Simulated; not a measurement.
# The hBN bilayer (AB) between two gates, part 2 of 3

Wanted: Fermi level and gate voltage of the hBN bilayer (AB) as it is charged.

Plane-wave DFT, PBE-D3(BJ), built-in PAW.

So far. Step 2 (Relaxing the slab): The lattice constant a goes from 2.512 to 2.508 Å.

**3. Gated layer, added electrons 0, start network**

The slab is cut off from its images along the normal. A charged sheet stands for each gate, the layer takes the opposite charge, and a barrier ahead of the sheet keeps electrons from leaking to it. The uncharged case sets the zero; a dense mesh is needed because few carriers fill a small part of the zone.

The cell differs from the one that the last finished run ended in (c 37.400 → 36.541 Å).

The input, input.yaml:

```yaml
crystal:
  lattice:
    - [2.5076478843, 0.0, 0.0]
    - [-1.2538239422, 2.1716867716, 0.0]
    - [0.0, 0.0, 36.5412806204]
  atoms:
    - { symbol: "N", position: [0.6666666667, 0.3333333333, 0.45428074] }
    - { symbol: B, position: [0.3333333333, 0.6666666667, 0.4543049877] }
    - { symbol: "N", position: [0.0, 0.0, 0.54571926] }
    - { symbol: B, position: [0.6666666667, 0.3333333333, 0.545675975] }
  periodic: [true, true, false]
  symmetry: { detect: true }
kpoints:
  mp_grid: { grid: [66, 66, 1] }
  band_path:
    path: [[0, 0, 0], [0.5, 0, 0], [0.33333333, 0.33333333, 0], [0, 0, 0]]
    npoints: 16
hamiltonian:
  xc: pbe
  dispersion: d3bj
scf:
  occupations: { method: fermi_dirac, width: 0.02585 }
  convergence: { dr2_threshold: 1.0e-10 }
output:
  forces: true
  eigenvalues: true
  dos: { projected: true, e_range: [-3, 3], de: 0.01 }
  write_potential: true
  write_density: true
  volumetric_format: npy
  elf: true
external_charges:
  - { charge: 0, barrier: 10, axis: 3, height: 23.441, sigma: 0.25 }
  - { charge: 0, barrier: 10, axis: 3, height: 13.1, sigma: 0.25 }
```

The run is started by

```sh
> dft run input.yaml --threads 4 --pin off --max-ram 8192MiB --backend cpu --events-out ev --progress --plain --runs-dir out
```

Numbers of over 12 decimals in the logs are rounded to 6 here.

Log:

```text
[...]
Crystal: 4 atoms, lattice volume = 198.997 Å³
Basis set: ecut = 420 eV, 3861 PW (Γ), exchange–correlation on 36×36×500 points (8 copies of the dense FFT grid, shifted against one another)
Bands: 12, of which v1, the nominal top of the filled ones, is band 8 counted from 1 (7 counted from 0)
Symmetry: 6 space group operations
[...]
k-points: 397 of 4356 (time reversal used)
[...]
SCF iter   1: F=—  HF=-1085.254436 eV  |F-HF|=—  |Δ(HF+E_count)|=         —  Δρ=1.31e-3  dr2=2.68e-3  ethr=1.77e-3  ⟨swp⟩=13.6  Hψ=54174  notcnv=0
[...]
SCF iter   9: F=-1085.255807 eV  HF=-1085.255807 eV  |F-HF|=1.26e-10  |Δ(HF+E_count)|=  2.05e-10  Δρ=4.75e-8  dr2=2.86e-12  ethr=1.00e-12  ⟨swp⟩=9.8  Hψ=42518  notcnv=0
SCF 1 converged in 9 iterations: F = -1085.255807 eV  dr2 = 2.86e-12
[...]
NSCF: frozen V_eff on 49 k-points
[...]
SCF converged after 9 iterations
Free energy (F): -1085.255807 eV
[...]
Internal energy: -1085.255807 eV  (E = F + TS)
E sigma→0 (E₀):  -1085.255807 eV
Fermi energy:    -3.545283 eV
[...]
--- Forces (eV/Å), atoms and charges each counted from 1 ---
  atom   1  N      0.00000000    -0.00000000    -0.00064699
  atom   2  B     -0.00000000     0.00000000     0.00218219
  atom   3  N      0.00000000     0.00000000     0.00020413
  atom   4  B     -0.00000000     0.00000000    -0.00173129
  external charge   1     0.00000000     0.00000000     0.00169583
  external charge   2     0.00000000     0.00000000    -0.00170471
  max |Σ_I F_I| component, the external charges' with the atoms': 8.34e-7 eV/Å
--- Band table (eV; the first three rows and the last of 397) ---
  k-point 0: bands = [... 4 lower, -7.2217, -7.2217, -7.1138, -7.1138, -0.6248, 0.3478, 2.5080, 5.7010]
  k-point 1: bands = [... 4 lower, -7.2412, -7.2308, -7.1332, -7.1228, -0.6167, 0.3548, 2.5127, 5.6896]
  k-point 2: bands = [... 4 lower, -7.2988, -7.2576, -7.1909, -7.1496, -0.5925, 0.3756, 2.5269, 5.6618]
  k-point 396: bands = [... 4 lower, -13.0349, -12.9350, -5.9078, -5.7851, -1.2451, -1.0798, 6.3428, 6.5407]
```

It took 85 s on 4 threads of Intel Xeon at 2.50GHz (Skylake/Cascade Lake), shared host; peak memory 1.3 GiB.

Numbers from this step:

| Property | Result |
| --- | --- |
| gap on the k-mesh | 4.494 eV |
| gap along the path | 4.494 eV |
| smallest direct gap along the path | 4.540 eV |
| gap, the smaller of path and mesh | 4.494 eV |
| potential beyond the upper barrier and gate, less the barrier, from the Fermi level | 3.602 eV |

Running mean over a fixed 2.8 Å (it still follows the layers) of the planar mean; beyond a gate it holds the 10 eV model barrier. Table of electron's electrostatic potential energy less the Fermi level by z:

| z (Å) | electron's electrostatic potential energy less the Fermi level (eV) |
| --- | --- |
| 4 | 13.5 |
| 5 | 13.5 |
| 6 | 13.5 |
| 7 | 13.5 |
| 8 | 13.5 |
| 9 | 13.5 |
| 10 | 13.5 |
| 11 | 13.5 |
| 12 | 12.4 |
| 13 | 8.85 |
| 14 | 5.15 |
| 15 | 0.126 |
| 16 | -6.98 |
| 17 | -7.24 |
| 18 | -2.94 |
| 19 | -6.06 |
| 20 | -7.26 |
| 21 | -4.97 |
| 22 | 3.16 |
| 23 | 6.99 |
| 24 | 10.6 |
| 25 | 13.5 |
| 26 | 13.6 |
| 27 | 13.6 |
| 28 | 13.6 |
| 29 | 13.6 |
| 30 | 13.6 |
| 31 | 13.6 |
| 32 | 13.6 |
| 33 | 13.6 |

The density of states has structure finer than the step of the table below, so its rows give means over 0.2 eV, whole bins alone (the curve runs from -3 to 3 eV). Peaks (eV: height): 2.38: 2.67, 2.82: 2.59.

Table of density of states by energy, zero at the Fermi level of the run, which the smearing sets inside the gap; means over each step:

| energy (eV) | density of states (states/eV a cell) |
| --- | --- |
| -2.8 | 0.960 |
| -2.6 | 0.778 |
| -2.4 | 0.601 |
| -2.2 | 0.147 |
| -2.0 | 0 |
| -1.8 | 0 |
| -1.6 | 0 |
| -1.4 | 0 |
| -1.2 | 0 |
| -1.0 | 0 |
| -0.8 | 0 |
| -0.6 | 0 |
| -0.4 | 0 |
| -0.2 | 0 |
| 0.0 | 0 |
| 0.2 | 0 |
| 0.4 | 0 |
| 0.6 | 0 |
| 0.8 | 0 |
| 1.0 | 0 |
| 1.2 | 0 |
| 1.4 | 0 |
| 1.6 | 0 |
| 1.8 | 0 |
| 2.0 | 0 |
| 2.2 | 0.171 |
| 2.4 | 1.51 |
| 2.6 | 1.18 |
| 2.8 | 1.59 |

Projected DOS per atom over height of the atomic layer and energy from the Fermi level. Layers: BN BN from below.

Values in states/eV, 22 rows by 2 columns, each cell a mean:
```
0.335 0.432
0.296 0.284
0.354 0.125
0.000 0.000
0.000 0.000
0.000 0.000
0.000 0.000
0.000 0.000
0.000 0.000
0.000 0.000
0.000 0.000
0.000 0.000
0.000 0.000
0.000 0.000
0.000 0.000
0.000 0.000
0.000 0.000
0.000 0.000
0.000 0.000
0.072 0.145
0.184 0.202
0.249 0.284
```
Columns: height of the atomic layer (Å) from 16.6 to 19.9; rows upwards: energy from the Fermi level (eV) from -2.98 to 2.97.

Electronic bands along the path, in eV, zero at the Fermi level of the run, which the smearing sets inside the gap:

| point | band 5 | band 6 | band 7 | band 8 | band 9 | band 10 | band 11 | band 12 |
| --- | --- | --- | --- | --- | --- | --- | --- | --- |
| Γ | -3.68 | -3.68 | -3.57 | -3.57 | 2.92 | 3.89 | 6.05 | 9.25 |
| halfway | -6.40 | -5.49 | -5.29 | -5.18 | 4.81 | 5.41 | 6.11 | 7.55 |
| M | -6.47 | -6.36 | -3.37 | -3.05 | 2.25 | 2.80 | 7.42 | 7.52 |
| halfway | -7.81 | -7.70 | -2.98 | -2.70 | 2.36 | 2.76 | 9.21 | 9.39 |
| K | -9.49 | -9.39 | -2.36 | -2.24 | 2.30 | 2.47 | 9.89 | 10.09 |
| halfway | -6.25 | -6.14 | -5.89 | -5.02 | 5.47 | 5.57 | 5.74 | 7.33 |
| Γ | -3.68 | -3.68 | -3.57 | -3.57 | 2.92 | 3.89 | 6.05 | 9.25 |

The electronic bands as a text plot (rows in eV, shown from -10.2 to 7.2 only):

```
    6.8 |            +  ++                       ++
    6.1 |+++++++++++  ++                           +  +++++++++++
    5.4 |        +++++                             ++++++
    4.7 |    +++++++ +++                         ++   ++++++
    3.9 |++++  ++       ++                      +        ++++++++
    3.2 |++++++          ++++                +++            +++++
    2.5 |                 +++++++++++++++++++
    1.7 |
    1.0 |
    0.3 |
   -0.4 |
   -1.2 |
   -1.9 |                                *
   -2.6 |                       ***************
   -3.3 |**              ***********         ****              **
   -4.1 | ******      ******                    ***       ******
   -4.8 |    ****** *****                        *****   ****
   -5.5 |      * *******                           *  ****
   -6.2 |    ******** **********                    ********
   -7.0 |****   ****           ***               ***  ****  *****
   -7.7 |*******   **             ***           *   **    *******
   -8.4 |           **              ***      ***   *
   -9.2 |             **              *******   ***
   -9.9 |               *              **********
         Γ                   M           K                      Γ
```

Electrostatic potential energy in the ca plane at fractional y = 0.333, with atoms of N and B within 0.2 Å of it. With pseudopotentials it is smooth inside the atoms' cores, unlike the true potential.

Ten even steps from '0' (-47 eV) to '9' (10 eV), each cell a mean:
```
99999999999998888887742578887642467888888999
99999999999998888887500268887510157888888999
99999999999998888887500168887500057888888999
99999999999998888887610278887620167888888999
99999999999998888887754678887754577888888999
99999999999998888887765677888766678888888999
99999999999998888887765677888765678888888999
99999999999998888887766678888765678888888999
```
Columns run along c (16.0 Å, from fractional 0.24 to 0.67 of the cell; values clipped at the 3rd and 97th percentile), rows up along a (2.5 Å). Atoms in or near the plane, at fractional coordinates: N at (0.45, 0.67), B at (0.55, 0.67).

Valence density in the ca plane at fractional y = 0.333, with atoms of N and B within 0.2 Å of it. It is the smooth field of the valence electrons, not physical close to the nuclei.

Ten steps, logarithmic in the rise over the least value, from '0' (0.0 e/Å³) to '9' (3.7 e/Å³), each cell a mean:
```
00000000000000000013688753112467643100000000
00000000000000000024799863112466643100000000
00000000000000000024799963112455543100000000
00000000000000000024699863112466643100000000
00000000000000000013578753112467643100000000
00000000000000000012466542112467643100000000
00000000000000000012456532112467643100000000
00000000000000000013466642112467643100000000
```
Columns run along c (16.0 Å, from fractional 0.24 to 0.67 of the cell), rows up along a (2.5 Å). Atoms in or near the plane, at fractional coordinates: N at (0.45, 0.67), B at (0.55, 0.67).

ELF in the ca plane at fractional y = 0.333, with atoms of N and B within 0.2 Å of it. It is the smooth field of the valence electrons, not physical close to the nuclei.

Ten even steps from '0' (0.00) to '9' (0.81), each cell a mean:
```
00000000000000000136999984002678763100000000
00000000000000000258975896102432343100000000
00000000000000000258951796102300032100000000
00000000000000000247987995102443443100000000
00000000000000000136899974002688863100000000
00000000000000000013567641003689864100000000
00000000000000000002344431003688864100000000
00000000000000000013678752003689864100000000
```
Columns run along c (16.0 Å, from fractional 0.24 to 0.67 of the cell), rows up along a (2.5 Å). Atoms in or near the plane, at fractional coordinates: N at (0.45, 0.67), B at (0.55, 0.67).

The gap, the smaller of path and mesh, is 4.494 eV.

**4. Gated layer, added electrons 1×10¹³ per cm², start atoms**

input.yaml, the sections that differ from step 3:

```yaml
total_charge: -0.005446
kpoints:
  mp_grid: { grid: [66, 66, 1] }
output:
  forces: true
  eigenvalues: true
  write_potential: true
  write_density: true
  volumetric_format: npy
external_charges:
  - { charge: 0, barrier: 10, axis: 3, height: 23.441, sigma: 0.25 }
  - { charge: 0.002723, axis: 3, height: 24.941, sigma: 0.5 }
  - { charge: 0, barrier: 10, axis: 3, height: 13.1, sigma: 0.25 }
  - { charge: 0.002723, axis: 3, height: 11.6, sigma: 0.5 }
# crystal, hamiltonian, scf: as in step 3
```

Log:

```text
[...]
Crystal: 4 atoms, lattice volume = 198.997 Å³
Basis set: ecut = 420 eV, 3861 PW (Γ), exchange–correlation on 36×36×500 points (8 copies of the dense FFT grid, shifted against one another)
Bands: 13, of which v1, the nominal top of the filled ones, is band 8 counted from 1 (7 counted from 0)
Symmetry: 6 space group operations
[...]
k-points: 397 of 4356 (time reversal used)
[...]
SCF iter   1: F=—  HF=-1088.838323 eV  |F-HF|=—  |Δ(HF+E_count)|=         —  Δρ=7.08e-2  dr2=1.01e1  ethr=3.10e-3  ⟨swp⟩=13.4  Hψ=61801  notcnv=0
[...]
SCF iter  12: F=-1085.262284 eV  HF=-1085.262284 eV  |F-HF|=1.78e-10  |Δ(HF+E_count)|=   8.51e-9  Δρ=8.28e-8  dr2=7.62e-12  ethr=1.00e-12  ⟨swp⟩=21.2  Hψ=58609  notcnv=0
SCF 1 converged in 12 iterations: F = -1085.262284 eV  dr2 = 7.62e-12
[...]
SCF converged after 12 iterations
Free energy (F): -1085.262284 eV
[...]
Internal energy: -1085.261767 eV  (E = F + TS)
E sigma→0 (E₀):  -1085.262026 eV
Entropy (-TS):   -0.000517 eV (-0.129 meV/atom)
Fermi energy:    -0.974119 eV
[...]
--- Forces (eV/Å), atoms and charges each counted from 1 ---
  atom   1  N      0.00000000    -0.00000000    -0.01213370
  atom   2  B     -0.00000000     0.00000000     0.01528839
  atom   3  N      0.00000000     0.00000000     0.01337853
  atom   4  B     -0.00000000     0.00000000    -0.01652509
  external charge   1     0.00000000     0.00000000     0.00178021
  external charge   2     0.00000000     0.00000000    -0.00012303
  external charge   3     0.00000000     0.00000000    -0.00178867
  external charge   4     0.00000000     0.00000000     0.00012303
  max |Σ_I F_I| component, the external charges' with the atoms': 3.25e-7 eV/Å
--- Band table (eV; the first three rows and the last of 397) ---
  k-point 0: bands = [... 4 lower, -6.8548, -6.8548, -6.7733, -6.7733, -0.3301, 0.6048, 2.8092, 6.0679, ... 1 higher]
  k-point 1: bands = [... 4 lower, -6.8743, -6.8639, -6.7928, -6.7824, -0.3220, 0.6118, 2.8141, 6.0508, ... 1 higher]
  k-point 2: bands = [... 4 lower, -6.9319, -6.8907, -6.8504, -6.8091, -0.2978, 0.6327, 2.8287, 6.0168, ... 1 higher]
  k-point 396: bands = [... 4 lower, -12.6685, -12.5947, -5.5454, -5.4475, -0.8844, -0.7429, 6.6768, 6.8843, ... 1 higher]
```

It took 1.7 min on 4 threads; peak memory 1.3 GiB.

This step gave:

```yaml
energy_at_zero_smearing: -1085.2620 eV
potential_beyond_the_upper_barrier_and_gate_less_the_barrier_from_the_fermi_level: 1.016 eV
```

Against the uncharged case this takes +2.57 V.

**5. Gated layer, added electrons 3×10¹³ per cm², start atoms**

Edit input.yaml of step 4 so:

```diff
@@ -12,3 +12,3 @@
   symmetry: { detect: true }
-total_charge: -0.005446
+total_charge: -0.016338
 kpoints:
@@ -29,4 +29,4 @@
   - { charge: 0, barrier: 10, axis: 3, height: 23.441, sigma: 0.25 }
-  - { charge: 0.002723, axis: 3, height: 24.941, sigma: 0.5 }
+  - { charge: 0.008169, axis: 3, height: 24.941, sigma: 0.5 }
   - { charge: 0, barrier: 10, axis: 3, height: 13.1, sigma: 0.25 }
-  - { charge: 0.002723, axis: 3, height: 11.6, sigma: 0.5 }
+  - { charge: 0.008169, axis: 3, height: 11.6, sigma: 0.5 }
```

Log:

```text
[...]
Crystal: 4 atoms, lattice volume = 198.997 Å³
Basis set: ecut = 420 eV, 3861 PW (Γ), exchange–correlation on 36×36×500 points (8 copies of the dense FFT grid, shifted against one another)
Bands: 13, of which v1, the nominal top of the filled ones, is band 8 counted from 1 (7 counted from 0)
Symmetry: 6 space group operations
[...]
k-points: 397 of 4356 (time reversal used)
[...]
--- Band table (eV; the first three rows and the last of 397) ---
  k-point 0: bands = [... 4 lower, -6.1328, -6.1328, -6.0841, -6.0841, 0.2513, 1.1154, 3.4114, 6.7209, ... 1 higher]
  k-point 1: bands = [... 4 lower, -6.1523, -6.1419, -6.1035, -6.0931, 0.2594, 1.1224, 3.4165, 6.7076, ... 1 higher]
  k-point 2: bands = [... 4 lower, -6.2099, -6.1687, -6.1612, -6.1198, 0.2835, 1.1433, 3.4318, 6.6814, ... 1 higher]
  k-point 396: bands = [... 4 lower, -11.9472, -11.9058, -4.8315, -4.7648, -0.1738, -0.0617, 7.3433, 7.5608, ... 1 higher]
[key lines of the parts left out:]
SCF converged after 13 iterations
Free energy (F): -1085.269431 eV
Fermi energy:    -0.242276 eV
```

It took 1.8 min on 4 threads; peak memory 1.2 GiB.

Against the uncharged case this takes +3.30 V.

**6. Gated layer, added electrons 6×10¹³ per cm², start atoms**

Edit input.yaml of step 5 so:

```diff
@@ -12,3 +12,3 @@
   symmetry: { detect: true }
-total_charge: -0.016338
+total_charge: -0.032674
 kpoints:
@@ -29,4 +29,4 @@
   - { charge: 0, barrier: 10, axis: 3, height: 23.441, sigma: 0.25 }
-  - { charge: 0.008169, axis: 3, height: 24.941, sigma: 0.5 }
+  - { charge: 0.016337, axis: 3, height: 24.941, sigma: 0.5 }
   - { charge: 0, barrier: 10, axis: 3, height: 13.1, sigma: 0.25 }
-  - { charge: 0.008169, axis: 3, height: 11.6, sigma: 0.5 }
+  - { charge: 0.016337, axis: 3, height: 11.6, sigma: 0.5 }
```

Log:

```text
[...]
Crystal: 4 atoms, lattice volume = 198.997 Å³
Basis set: ecut = 420 eV, 3861 PW (Γ), exchange–correlation on 36×36×500 points (8 copies of the dense FFT grid, shifted against one another)
Bands: 13, of which v1, the nominal top of the filled ones, is band 8 counted from 1 (7 counted from 0)
Symmetry: 6 space group operations
[...]
k-points: 397 of 4356 (time reversal used)
[...]
--- Band table (eV; the first three rows and the last of 397) ---
  k-point 0: bands = [... 4 lower, -5.0654, -5.0654, -5.0439, -5.0439, 1.1042, 1.8711, 4.3132, 7.5322, ... 1 higher]
  k-point 1: bands = [... 4 lower, -5.0849, -5.0745, -5.0634, -5.0529, 1.1123, 1.8781, 4.3187, 7.5359, ... 1 higher]
  k-point 2: bands = [... 4 lower, -5.1425, -5.1211, -5.1014, -5.0795, 1.1362, 1.8991, 4.3350, 7.5447, ... 1 higher]
  k-point 396: bands = [... 4 lower, -10.8803, -10.8666, -3.7751, -3.7353, 0.8779, 0.9651, 8.3369, 8.5584, ... 1 higher]
[key lines of the parts left out:]
SCF converged after 13 iterations
Free energy (F): -1085.266527 eV
Fermi energy:    0.824049 eV
```

It took 1.8 min on 4 threads; peak memory 1.3 GiB; 6.1 min of CPU time.

Against the uncharged case this takes +4.37 V.

**7. Gated layer, added electrons 10×10¹³ per cm², start atoms**

Edit input.yaml of step 6 so:

```diff
@@ -12,3 +12,3 @@
   symmetry: { detect: true }
-total_charge: -0.032674
+total_charge: -0.054458
 kpoints:
@@ -29,4 +29,4 @@
   - { charge: 0, barrier: 10, axis: 3, height: 23.441, sigma: 0.25 }
-  - { charge: 0.016337, axis: 3, height: 24.941, sigma: 0.5 }
+  - { charge: 0.027229, axis: 3, height: 24.941, sigma: 0.5 }
   - { charge: 0, barrier: 10, axis: 3, height: 13.1, sigma: 0.25 }
-  - { charge: 0.016337, axis: 3, height: 11.6, sigma: 0.5 }
+  - { charge: 0.027229, axis: 3, height: 11.6, sigma: 0.5 }
```

Log:

```text
[...]
Crystal: 4 atoms, lattice volume = 198.997 Å³
Basis set: ecut = 420 eV, 3861 PW (Γ), exchange–correlation on 36×36×500 points (8 copies of the dense FFT grid, shifted against one another)
Bands: 13, of which v1, the nominal top of the filled ones, is band 8 counted from 1 (7 counted from 0)
Symmetry: 6 space group operations
[...]
k-points: 397 of 4356 (time reversal used)
[...]
--- Band table (eV; the first three rows and the last of 397) ---
  k-point 0: bands = [... 4 lower, -3.7228, -3.7228, -3.7135, -3.7135, 2.1580, 2.8098, 5.4472, 8.4771, ... 1 higher]
  k-point 1: bands = [... 4 lower, -3.7423, -3.7330, -3.7319, -3.7225, 2.1659, 2.8168, 5.4531, 8.4834, ... 1 higher]
  k-point 2: bands = [... 4 lower, -3.7998, -3.7908, -3.7590, -3.7488, 2.1896, 2.8378, 5.4709, 8.5015, ... 1 higher]
  k-point 396: bands = [... 4 lower, -9.5396, -9.5354, -2.4417, -2.4197, 2.2057, 2.2767, 9.5947, 9.8114, ... 1 higher]
[key lines of the parts left out:]
SCF converged after 14 iterations
Free energy (F): -1085.237894 eV
Fermi energy:    2.163162 eV
```

It took 1.8 min on 4 threads; peak memory 1.3 GiB; 6.4 min of CPU time.

Against the uncharged case this takes +5.71 V.

**8. Gated layer, added electrons -1×10¹³ per cm², start atoms**

Edit input.yaml of step 7 so:

```diff
@@ -12,3 +12,3 @@
   symmetry: { detect: true }
-total_charge: -0.054458
+total_charge: 0.005446
 kpoints:
@@ -29,4 +29,4 @@
   - { charge: 0, barrier: 10, axis: 3, height: 23.441, sigma: 0.25 }
-  - { charge: 0.027229, axis: 3, height: 24.941, sigma: 0.5 }
+  - { charge: -0.002723, axis: 3, height: 24.941, sigma: 0.5 }
   - { charge: 0, barrier: 10, axis: 3, height: 13.1, sigma: 0.25 }
-  - { charge: 0.027229, axis: 3, height: 11.6, sigma: 0.5 }
+  - { charge: -0.002723, axis: 3, height: 11.6, sigma: 0.5 }
```

Log:

```text
[...]
Crystal: 4 atoms, lattice volume = 198.997 Å³
Basis set: ecut = 420 eV, 3861 PW (Γ), exchange–correlation on 36×36×500 points (8 copies of the dense FFT grid, shifted against one another)
Bands: 12, of which v1, the nominal top of the filled ones, is band 8 counted from 1 (7 counted from 0)
Symmetry: 6 space group operations
[...]
k-points: 397 of 4356 (time reversal used)
[...]
max |Σ_I F_I| component, the external charges' with the atoms': 3.32e-7 eV/Å
--- Band table (eV; the first three rows and the last of 397) ---
  k-point 0: bands = [... 4 lower, -7.5501, -7.5501, -7.5030, -7.5030, -0.9209, 0.0854, 2.2033, 5.3697]
  k-point 1: bands = [... 4 lower, -7.5696, -7.5592, -7.5224, -7.5121, -0.9128, 0.0924, 2.2080, 5.3586]
  k-point 2: bands = [... 4 lower, -7.6271, -7.5860, -7.5801, -7.5387, -0.8885, 0.1132, 2.2218, 5.3307]
  k-point 396: bands = [... 4 lower, -13.3626, -13.3220, -6.2350, -6.1711, -1.5696, -1.4565, 5.9957, 6.2250]
[key lines of the parts left out:]
SCF converged after 11 iterations
Free energy (F): -1085.223584 eV
Fermi energy:    -6.144039 eV
```

Run time: 91 s. Hardware: 4 threads; peak memory 1.2 GiB.

Against the uncharged case this takes -2.60 V.

[end of part 2 of 3]

[Logs are printed without paths, hosts, clocks, repeated set-up lines and the standing remarks that a program may print on its own settings, such as how far it seeks lower states.]

[Hosts, paths, dates, database ids (printed as entryN), source tags and the programs' standing remarks are cut or masked in the printed files.]

[Maps of the electrostatic potential energy from the program leave out the sawtooth potential of an applied field or a dipole correction, so their vacuum need not be flat; planar profiles and work functions include it.]
